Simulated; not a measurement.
# Random alloy of the monolayer 2H MoS2-MoSe2 line, x = 0.24 (75 atoms): from LDA to hybrid functionals, part 2 of 2

Wanted: a ladder of functionals for random alloy of the monolayer 2H MoS2-MoSe2 line, x = 0.24 (75 atoms) at one geometry.

Kohn-Sham DFT, PBE, PAW (set soft_2), plane waves.

The cell: 25 Mo, 38 S and 12 Se. The host structure and its lattice constant were typed by rule, without a check against the phase diagram. Only the Γ point is sampled, in a cell whose shortest periodic width is 14 Å.

So far. Step 3 (Functional HSE06): Forces differ from the reference by 255 meV/Å r.m.s., 32 % of their size; the gap by +0.62 eV. It took 15 min and 35 cycles; the reference's time can't be set against it, since the two runs asked for unlike analyses.

### Step 4. Functional LDA

LDA has no gradient correction and tends to overbind.

This step: Kohn-Sham DFT, LDA, PAW (set soft_2), plane waves.

Contents of input.yaml:

```yaml
crystal:
  lattice:
    - [16.075, 0.0, 0.0]
    - [-8.0375, 13.92136, 0.0]
    - [0.0, 0.0, 18.5]
  atoms:
    [... the 75 atom lines of step 2 ...]
kpoints:
  mp_grid: { grid: [1, 1, 1] }
hamiltonian:
  xc: lda
scf:
  occupations: { method: fermi_dirac, width: 0.025 }
output:
  forces: true
  populations: true
  dos:
    method: { smearing: { sigma: 0.08 } }
    de: 0.1
    projected: { site_lists: { Mo: [Mo], S: [S], Se: [Se] } }
  eigenvalues: true
```

Run with:

```
dft run input.yaml --threads 4 --pin off --max-ram 15872MiB --backend cpu --events-out ev --progress --plain --runs-dir out
```

Numbers of over 12 decimals in the logs are rounded to 6 here.

Log:

```text
[...]
Crystal: 75 atoms, lattice volume = 4140.038 Å³
Basis set: ecut = 420 eV, 80845 PW (Γ)
Bands: 462, of which v1, the nominal top of the filled ones, is band 385 counted from 1 (384 counted from 0)
Symmetry: 1 space group operations
[...]
k-points: 1
[...]
SCF iter   1: F=—  HF=-218774.809558 eV  |F-HF|=—  |Δ(HF+E_count)|=         —  Δρ=4.46e-3  dr2=6.88e-1  ethr=1.77e-3  ⟨swp⟩=8.0  Hψ=1942  notcnv=0
[...]
SCF iter  12: F=—  HF=-218774.794718 eV  |F-HF|=—  |Δ(HF+E_count)|=   4.11e-8  Δρ=1.24e-6  dr2=1.55e-7  ethr=9.35e-11  ⟨swp⟩=2.0  Hψ=571  notcnv=0  defer=53
SCF iter  13: F=-218774.794718 eV  HF=-218774.794718 eV  |F-HF|=2.04e-8  |Δ(HF+E_count)|=   1.21e-8  Δρ=6.82e-7  dr2=1.73e-8  ethr=1.30e-11  ⟨swp⟩=12.0  Hψ=1852  notcnv=0
SCF 1 converged in 13 iterations: F = -218774.794718 eV  dr2 = 1.73e-8
[...]
SCF converged after 13 iterations
Free energy (F): -218774.794718 eV
[...]
Internal energy: -218774.794718 eV  (E = F + TS)
E sigma→0 (E₀):  -218774.794718 eV
Fermi energy:    0.332001 eV
[...]
Σ components = -218774.794718   (vs F -218774.794718, Δ=0.00e0)
--- Forces (eV/Å), atoms counted from 1 ---
  atom   1  Mo     0.17758356     0.69245869    -0.37591541
  atom   2  S      0.12595749     0.07970980    -0.31785867
  atom   3  S     -0.15403052     0.28728974     1.15840063
  atom   4  Mo     0.98857840     0.06200265     2.53104966
[...]
atom  75  S     -0.22854307    -0.15744906     1.55416167
  max |Σ_I F_I| component: 5.27e-3 eV/Å
--- Band table (eV) ---
[...]
--- Löwdin populations: 75 sites ---
  site symbol       q [e]
     0     Mo     13.7212
     1      S      6.0602
     2      S      6.0864
[...]
74      S      6.0873
  spilling = 0.006271 (of n_electrons = 770.000000)
```

Wall time 42 s (4 threads of Intel Xeon Platinum 8488C (Sapphire Rapids), shared host); peak memory 4.9 GiB; 2.7 min of CPU time.

Forces differ from the reference by 296 meV/Å r.m.s., 37 % of their size; the gap by -0.018 eV.

### Step 5. Functional PBEsol

PBEsol restores the gradient expansion of exchange for slowly varying densities and usually gives shorter bonds in solids than PBE.

This step: Kohn-Sham DFT, PBEsol, PAW (set soft_2), plane waves.

input.yaml, as its differences from that of step 4:

```diff
@@ -10,3 +10,3 @@
 hamiltonian:
-  xc: lda
+  xc: pbesol
 scf:
```

Log:

```text
[...]
Crystal: 75 atoms, lattice volume = 4140.038 Å³
Basis set: ecut = 420 eV, 80845 PW (Γ), exchange–correlation on 216×216×250 points (8 copies of the dense FFT grid, shifted against one another)
Bands: 462, of which v1, the nominal top of the filled ones, is band 385 counted from 1 (384 counted from 0)
Symmetry: 1 space group operations
[...]
k-points: 1
[...]
SCF iter   1: F=—  HF=-221216.881814 eV  |F-HF|=—  |Δ(HF+E_count)|=         —  Δρ=3.86e-3  dr2=6.45e-1  ethr=1.77e-3  ⟨swp⟩=8.0  Hψ=1984  notcnv=0
[...]
SCF iter  13: F=—  HF=-221216.941411 eV  |F-HF|=—  |Δ(HF+E_count)|=   1.35e-7  Δρ=1.49e-6  dr2=1.20e-7  ethr=5.97e-11  ⟨swp⟩=2.0  Hψ=583  notcnv=0  defer=53
SCF iter  14: F=-221216.941411 eV  HF=-221216.941411 eV  |F-HF|=9.00e-8  |Δ(HF+E_count)|=   1.94e-7  Δρ=9.26e-7  dr2=5.72e-8  ethr=1.30e-11  ⟨swp⟩=12.0  Hψ=1728  notcnv=0
SCF 1 converged in 14 iterations: F = -221216.941411 eV  dr2 = 5.72e-8
[...]
SCF converged after 14 iterations
Free energy (F): -221216.941411 eV
[...]
Internal energy: -221216.941411 eV  (E = F + TS)
E sigma→0 (E₀):  -221216.941411 eV
Fermi energy:    0.527118 eV
[...]
Σ components = -221216.941411   (vs F -221216.941411, Δ=0.00e0)
--- Forces (eV/Å), atoms counted from 1 ---
  atom   1  Mo     0.18098514     0.70454605    -0.38815255
  atom   2  S      0.12613774     0.08243230    -0.06913004
  atom   3  S     -0.15455429     0.29704764     0.92632349
  atom   4  Mo     1.00802573     0.06503045     2.58898617
[...]
atom  75  S     -0.23599469    -0.16052066     1.32497860
  max |Σ_I F_I| component: 3.84e-5 eV/Å
--- Band table (eV) ---
[...]
--- Löwdin populations: 75 sites ---
  site symbol       q [e]
     0     Mo     13.7207
     1      S      6.0614
     2      S      6.0879
[...]
74      S      6.0887
  spilling = 0.006365 (of n_electrons = 770.000000)
```

The job ended after 45 s (4 threads; peak memory 5.2 GiB).

Forces differ from the reference by 178 meV/Å r.m.s., 22 % of their size.

### Step 6. A changed input

A doubtful change is made on purpose, to see how the program answers.

This step: Kohn-Sham DFT, PBE, PAW (set soft_2), plane waves.

Contents of input.yaml:

```yaml
crystal:
  lattice:
    - [16.075, 0.0, 0.0]
    - [-8.0375, 13.92136, 0.0]
    - [0.0, 0.0, 18.5]
  atoms:
    - { symbol: Mo, position: [0.00158, 0.99912, 0.49943], spin: 2.0 }
    - { symbol: S, position: [0.13262, 0.06791, 0.58353] }
    - { symbol: S, position: [0.13496, 0.06557, 0.41433] }
    - { symbol: Mo, position: [0.00074, 0.2021, 0.49777] }
    [... 65 atom lines left out ...]
    - { symbol: Mo, position: [0.79809, 0.59839, 0.50211] }
    - { symbol: S, position: [0.93196, 0.66474, 0.58722] }
    - { symbol: S, position: [0.93172, 0.66489, 0.41493] }
    - { symbol: Mo, position: [0.80046, 0.79938, 0.50152] }
    - { symbol: Se, position: [0.93466, 0.86899, 0.58656] }
    - { symbol: S, position: [0.93535, 0.86682, 0.41267] }
kpoints:
  mp_grid: { grid: [1, 1, 1] }
hamiltonian:
  xc: pbe
scf:
  occupations: { method: fermi_dirac, width: 0.025 }
  max_iter: 80
output:
  forces: true
```

Log:

```text
Error: inconsistent input (magnetization.spin_polarized): false but per-atom `spin:`, `per_species`, `initial_magnetization`, `magnetic_field`, or `spin_locking` is set
```

Elapsed: 0.02 s, on 4 threads; peak memory 0.044 GiB.

The run ended with an error.

The program's message: “Error: inconsistent input (magnetization.spin_polarized): false but per-atom `spin:`, `per_species`, `initial_magnetization`, `magnetic_field`, or `spin_locking` is set”

The fault in the input: a moment without spin polarisation (crystal.atoms[0].spin = 2.0 and starting moments = "other"). The fix is to switch spin polarisation on, or take the moment out.

### Step 7. The ladder side by side

Each row is set against the plane-wave reference (Kohn-Sham DFT, PBE, PAW (set soft_2), plane waves; r.m.s. force component 0.804 eV/Å). Times are for 4 threads of Intel Xeon Platinum 8488C (Sapphire Rapids), shared host. The reference's time includes grids, which some other runs skip.

```tsv
run	Δ force, r.m.s. (meV/Å)	share of r.m.s. force (%)	Δ gap (eV)	cycles	time	host memory (GiB)
reference	-	-	-	13	47 s	5.2
functional HSE06	255	31.8	0.619	35	15 min	12
functional LDA	296	36.8	-0.0179	13	42 s	4.9
functional PBEsol	178	22.1	-0.0049	14	45 s	5.2
```

### Step 8. The reference in detail

The comparisons rest on this run, so its electronic structure is set out here.

Length of the force by element:

```tsv
element	coordination	atoms	mean length of the force (eV/Å)	spread	least	most
Mo	all	25	1.42	0.729	0.259	2.84
S	all	38	0.745	0.246	0.310	1.34
Se	all	12	2.16	0.474	1.36	2.92
```

Löwdin charges by element (they lack the spilled electrons, 0.064 e an atom on average):

```tsv
element	coordination	atoms	mean charge (e)	spread	least	most
Mo	all	25	0.315	0.0415	0.219	0.375
S	all	38	-0.0982	0.0112	-0.125	-0.0725
Se	all	12	0.0548	0.0096	0.0374	0.0742
```

Charge against the make-up of the first shell:

```tsv
S neighbours of Mo	atoms	mean charge (e)
2	2	0.225
3	2	0.26
4	7	0.296
5	8	0.33
6	6	0.366
```

States in the cell by windows of 1 eV, zero at the Fermi level; the larger projections on atomic orbitals stand beside the total:

```tsv
from (eV)	to (eV)	total	Mo d	S p	Se p	S s
-14	-13	59.0	5.4	1.2	0.5	34.3
-13	-12	26.9	3.9	0.3	0.1	21.0
-12	-7	0.0	0.0	0.0	0.0	0.0
-7	-6	27.9	7.1	12.1	5.9	0.5
-6	-5	51.3	16.1	25.5	6.8	0.9
-5	-4	73.8	22.6	34.2	9.4	3.2
-4	-3	60.5	20.4	30.0	7.9	0.5
-3	-2	71.8	18.2	40.3	10.5	1.3
-2	-1	62.9	34.7	17.9	7.7	0.5
-1	0	1.8	1.1	0.4	0.2	0.0
0	1	10.7	6.9	2.7	0.5	0.1
1	2	100.6	62.0	25.8	6.8	1.6
```

The curve was stored every 0.10 eV, coarse against its broadening of 0.08 eV, so these counts are rough.

Between -26 and -14 eV lie 14 more states.

The stored curve holds about 450 of the 770 electrons; the rest, give or take the few that broadening carries across the Fermi level, lie in deeper levels below its range.

The levels nearest the highest filled one (over half full), pooled over k-points and spins:

```tsv
level less the highest filled one (eV)	occupation
-0.159	2
-0.150	2
-0.121	2
-0.115	2
-0.102	2
0	2
1.91	0
1.93	0
1.94	0
1.96	0
1.97	0
1.98	0
```

Planar average of the electrostatic potential energy along the normal, with the Fermi level as zero, after a running mean with a triangular window 4 Å wide at its base:

```tsv
height (Å)	potential energy (eV)
0.0	4.91
0.6	4.92
1.0	4.92
1.6	4.92
2.1	4.92
2.7	4.92
3.1	4.93
3.7	4.92
4.1	4.92
4.7	4.85
5.2	4.59
5.8	3.53
6.4	1.48
6.8	-0.63
7.4	-4.18
7.8	-6.86
8.4	-9.67
8.9	-11.13
9.5	-11.42
9.9	-10.25
10.5	-7.69
11.0	-5.14
11.5	-1.52
12.0	0.77
12.6	3.04
13.2	4.36
13.6	4.75
14.2	4.87
14.7	4.89
15.2	4.90
15.7	4.90
16.3	4.90
16.7	4.91
17.3	4.91
17.8	4.91
18.4	4.91
```

Electrostatic potential energy in the ca plane at fractional y = 0.065, with atoms of S and Se within 0.2 Å of it. With pseudopotentials it is smooth inside the atoms' cores, unlike the true potential.

Values in eV, 13 rows by 16 columns, each cell a mean:
```
  5   5   5   5   5   2 -13  -9  -6 -20   0   5   5   5   5   5
  5   5   5   5   5   3  -9  -8  -6 -10   3   5   5   5   5   5
  5   5   5   5   5   4  -6  -8  -9  -7   3   5   5   5   5   5
  5   5   5   5   5   1 -13 -11  -8 -13  -3   5   5   5   5   5
  5   5   5   5   5   4  -1  -8  -9  -2   4   5   5   5   5   5
  5   5   5   5   5   3 -14  -8  -7 -12   0   5   5   5   5   5
  5   5   5   5   5   3 -14  -8  -7 -12   0   5   5   5   5   5
  5   5   5   5   5   4  -2  -7  -9  -1   4   5   5   5   5   5
  5   5   5   5   5   1 -13 -10  -6 -22  -1   5   6   5   5   5
  6   6   6   5   5   4  -6  -7  -8  -5   4   5   6   6   5   6
  6   6   6   6   5   4 -10  -7  -7 -10   3   5   6   5   5   5
  5   6   6   6   5   3 -18  -9  -7 -20   1   5   5   5   5   5
  5   5   5   5   5   5   1  -7  -9   1   5   5   5   5   5   5
```
Columns run along c (18.5 Å; values clipped at the 3rd and 97th percentile), rows up along a (16.1 Å). Atoms in or near the plane, at fractional coordinates: S at (0.58, 0.13), S at (0.41, 0.13), S at (0.59, 0.33), Se at (0.41, 0.33), Se at (0.59, 0.53), S at (0.41, 0.53), Se at (0.59, 0.73), Se at (0.41, 0.73), S at (0.59, 0.93), Se at (0.41, 0.93).

Valence density in the ca plane at fractional y = 0.065, with atoms of S and Se within 0.2 Å of it. It is the smooth field of the valence electrons, not physical close to the nuclei.

Ten steps, logarithmic in the rise over the least value, from '0' (0 e/Å³) to '9' (27 e/Å³), each cell a mean:
```
00000000000000002464211223321000000000000000
00000000000000013797311232232000000000000000
00000000000000002454211123321000000000000000
00000000000000000111122211100000000000000000
00000000000000000111122212110000000000000000
00000000000000012575211237731000000000000000
00000000000000013797311249952000000000000000
00000000000000001343211223321000000000000000
00000000000000000011123211100000000000000000
00000000000000001122222222210000000000000000
00000000000000012323211247841000000000000000
00000000000000012323211248842000000000000000
00000000000000001222222223210000000000000000
00000000000000000011123211100000000000000000
00000000000000001232222122210000000000000000
00000000000000013796311232231000000000000000
00000000000000012686211233331000000000000000
00000000000000001122122222110000000000000000
00000000000000000011123211000000000000000000
00000000000000001232211222220000000000000000
00000000000000012323211232231000000000000000
00000000000000002333211233321000000000000000
00000000000000000111122211100000000000000000
00000000000000000111122211100000000000000000
```
Columns run along c (18.5 Å), rows up along a (16.1 Å). Atoms in or near the plane, at fractional coordinates: S at (0.58, 0.13), S at (0.41, 0.13), S at (0.59, 0.33), Se at (0.41, 0.33), Se at (0.59, 0.53), S at (0.41, 0.53), Se at (0.59, 0.73), Se at (0.41, 0.73), S at (0.59, 0.93), Se at (0.41, 0.93).

Mean Löwdin charges: Mo +0.32, S -0.10, Se +0.05 e (they miss 0.62 % of the electrons, so they add up to more than the cell's charge). Charges this small depend on the projection, at times even in sign. The charge on Mo changes by +0.035 e for each S neighbour that takes the place of another kind, on average. The largest share in the top eV of filled states is Mo d (56 % of the projected weight), and in the lowest eV of empty states Mo d (64 % of the projected weight). The potential stands 5.85 eV above the highest filled level over the upper face and 5.87 eV under the lower one, a reading of the ionisation potential at this level on the run's k-points, but a rough one: there is no dipole correction, and the values are taken inside the vacuum, not at the faces.

### Step 9. Local order

Bonds and neighbours are counted at the geometry of the runs.

Normalised to the volume that the atoms fill. g(r), total and by pair (bins of 0.2 Å):

```tsv
r (Å)	total	S-S	S-Mo	S-Se	Mo-Mo	Mo-Se	Se-Se
2.30	0.09	0.00	0.17	0.00	0.00	0.28	0.00
2.50	4.08	0.00	9.20	0.00	0.00	9.15	0.00
2.70	0.00	0.00	0.00	0.00	0.00	0.00	0.00
2.90	0.00	0.00	0.00	0.00	0.00	0.00	0.00
3.10	1.25	2.13	0.00	2.35	2.67	0.00	1.29
3.30	2.77	4.22	0.00	4.03	8.20	0.00	5.00
3.50	0.00	0.00	0.00	0.00	0.00	0.00	0.00
3.70	0.00	0.00	0.00	0.00	0.00	0.00	0.00
3.90	0.11	0.00	0.19	0.00	0.00	0.40	0.00
4.10	1.42	0.00	3.25	0.00	0.00	3.05	0.00
4.30	0.00	0.00	0.00	0.00	0.00	0.00	0.00
4.50	1.21	2.85	0.00	2.30	0.00	0.00	4.13
4.70	0.01	0.03	0.00	0.00	0.00	0.00	0.00
4.90	0.00	0.00	0.00	0.00	0.00	0.00	0.00
5.10	1.74	0.00	3.89	0.00	0.00	3.99	0.00
5.30	0.13	0.00	0.33	0.00	0.00	0.23	0.00
5.50	1.07	1.64	0.00	1.59	3.25	0.00	1.47
5.70	0.13	0.14	0.00	0.32	0.38	0.00	0.00
5.90	0.00	0.00	0.00	0.00	0.00	0.00	0.00
6.10	0.00	0.00	0.00	0.00	0.00	0.00	0.00
6.30	0.27	0.57	0.00	0.51	0.29	0.00	0.32
6.50	1.24	2.12	0.00	2.33	2.42	0.00	2.04
6.70	0.00	0.00	0.01	0.00	0.00	0.00	0.00
6.90	1.05	0.00	2.36	0.00	0.00	2.38	0.00
7.10	0.39	0.91	0.00	0.80	0.00	0.00	1.01
7.30	0.10	0.17	0.00	0.32	0.00	0.00	0.00
7.50	0.27	0.00	0.58	0.00	0.00	0.66	0.00
7.70	0.17	0.00	0.39	0.00	0.00	0.32	0.00
```

Bonds by pair of elements; cutoffs follow the first minimum of g(r), held within bounds set by covalent radii, and pairs that aren't listed don't count as bonded:

```tsv
pair A-B	cutoff (Å)	bonds	mean length (Å)	spread (Å)	shortest (Å)	B about A	A about B
S-Mo	3.03	114	2.45	0.026	2.40	3	4.56
Mo-Se	3.21	36	2.44	0.022	2.38	1.44	3
```

How many atoms have how many bonded neighbours:

```tsv
element	mean	3	6
Mo	6	0	25
S	3	38	0
Se	3	12	0
```

For some of the pairs, g(r) has its first main peak near 3.21 Å (S-S), 2.45 Å (S-Mo), 3.21 Å (S-Se), 3.22 Å (Mo-Mo), 2.44 Å (Mo-Se) and 3.21 Å (Se-Se). With the cutoffs above, all Mo atoms have 6, all S atoms have 3 and all Se atoms have 3 bonded neighbours.

A closer look about Se45, which bears the longest force: 14 atoms, nearest first, numbered in the order of the input, with positions taken from that point.

```tsv
atom	x	y	z	distance (Å)	bonds	Löwdin charge (e)	Fx	Fy	Fz (eV/Å)
Se45	0.00	0.00	0.00	0.00	3	0.07	0.61	-0.02	-2.85
Mo43	-1.55	-0.93	1.55	2.38	6	0.32	-1.66	-0.88	1.85
Mo46	0.01	1.86	1.55	2.42	6	0.22	-0.73	-0.24	0.92
Mo58	1.65	-0.89	1.57	2.45	6	0.30	-0.21	-2.18	0.12
S44	0.04	-0.01	3.15	3.15	3	-0.10	-0.11	0.13	-0.46
S30	-3.18	-0.01	0.01	3.18	3	-0.09	-0.03	-0.08	0.30
S27	-1.58	-2.78	-0.02	3.20	3	-0.09	-0.03	-0.12	0.52
S33	-1.59	2.77	-0.03	3.20	3	-0.10	0.01	0.20	0.45
Se48	1.63	2.79	0.00	3.23	3	0.05	-0.07	0.09	-2.46
S60	3.23	0.00	-0.02	3.23	3	-0.11	0.25	-0.10	0.67
S42	1.67	-2.83	0.01	3.29	3	-0.10	-0.40	0.44	0.57
Mo31	-3.17	1.85	1.57	3.99	6	0.29	-0.61	-0.79	0.09
Mo40	-0.01	-3.70	1.58	4.03	6	0.38	0.59	-0.55	0.07
Mo61	3.21	1.85	1.59	4.03	6	0.23	1.80	-0.74	-0.22
```

The column of bonds counts only the pairs S-Mo within 3.03 Å, Mo-Se within 3.21 Å; other neighbours, such as metal atoms beside each other in a compound, aren't counted, and periodic images can show an atom twice.

### Step 10. Summary of results

```json
{
  "free energy per atom": "-2984.9033 eV/atom",
  "r.m.s. force component": "0.804 eV/Å",
  "gap (highest filled to lowest empty level)": "1.914 eV",
  "potential in mid-vacuum, over the Fermi level": "4.913 eV",
  "wall time of the 4 DFT runs": "17 min"
}
```

In order of size, the gap is 1.90 eV (LDA), 1.91 eV (PBEsol), 1.91 eV (PBE) and 2.53 eV (HSE06). Among the changes of functional, dispersion, potentials or spin set against this reference, functional LDA moves the forces most, by 296 meV/Å r.m.s. (37 %). The gap changes by +0.62 eV with HSE06.

Between filled and empty levels lie 1.91 eV at Γ alone; the mesh holds the band edges only if they fold onto it, so the gap at this level can be narrower or closed, and states at the surface or the caps may set it. The potential stands 5.85 eV above the highest filled level over the upper face and 5.87 eV under the lower one, a reading of the ionisation potential at this level on the run's k-points, but a rough one: there is no dipole correction, and the values are taken inside the vacuum, not at the faces. With the cutoffs above, all Mo atoms have 6, all S atoms have 3 and all Se atoms have 3 bonded neighbours.

What to keep in mind: The geometry was built by rule, was displaced at random and isn't relaxed at this level: its force components are 0.80 eV/Å r.m.s.

[Logs are printed without paths, hosts, clocks, repeated set-up lines and the standing remarks that a program may print on its own settings, such as how far it seeks lower states.]

[Hosts, paths, dates, database ids (printed as entryN), source tags and the programs' standing remarks are cut or masked in the printed files.]
